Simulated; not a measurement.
Entries from a set of simulations; values are calculated unless marked as measured.

```xyz
5
Lattice="3.823 0.000 0.000 -1.911 3.311 0.000 0.000 0.000 24.306" Properties=species:S:1:pos:R:3 subject="Alpha-In2S3 ferroelectric layer monolayer in a perpendicular field" method="plane-wave DFT, LDA, built-in PAW (set soft_1); PAW set soft_1 (and 5 further levels or steps)" program="unnamed code" settings_of_one_run="cutoff 420 eV, 12×12×1 k-mesh, smearing width 0.02585 eV, 1 layers, stack alpha-In2S3 ferroelectric layer monolayer, PAW set soft 1" cost="13 runs, 6 min in all on 4 threads of Arm Neoverse V1, shared host (the runs of this entry)" notes="The program’s warnings: xc potential rough in thin density. Semilocal functionals give gaps that are too small, and excitons are not included. The field series itself is without spin-orbit coupling." gap_without_field="1.14 eV" ionisation_energy_upper_face="7.17 eV" electron_affinity_upper_face="6.03 eV" step_between_the_vacuum_levels="1.52 eV" equivalent_conductor_thickness_atoms_held="7.79 Å" equivalent_conductor_thickness_atoms_relaxed="8.03 Å" largest_split_over_2k_that_stays_linear_in_k_at_0p3_v_a="0.220 eV Å"
S     0.000    0.000    9.000
In    0.000    2.207   10.146
S     0.000    2.207   12.515
In    1.911    1.104   14.102
S     0.000    0.000   15.306
```

[Logs are printed without paths, hosts, clocks, repeated set-up lines and the standing remarks that a program may print on its own settings, such as how far it seeks lower states.]

[Hosts, paths, dates, database ids (printed as entryN), source tags and the programs' standing remarks are cut or masked in the printed files.]

[Maps of the electrostatic potential energy from the program leave out the sawtooth potential of an applied field or a dipole correction, so their vacuum need not be flat; planar profiles and work functions include it.]
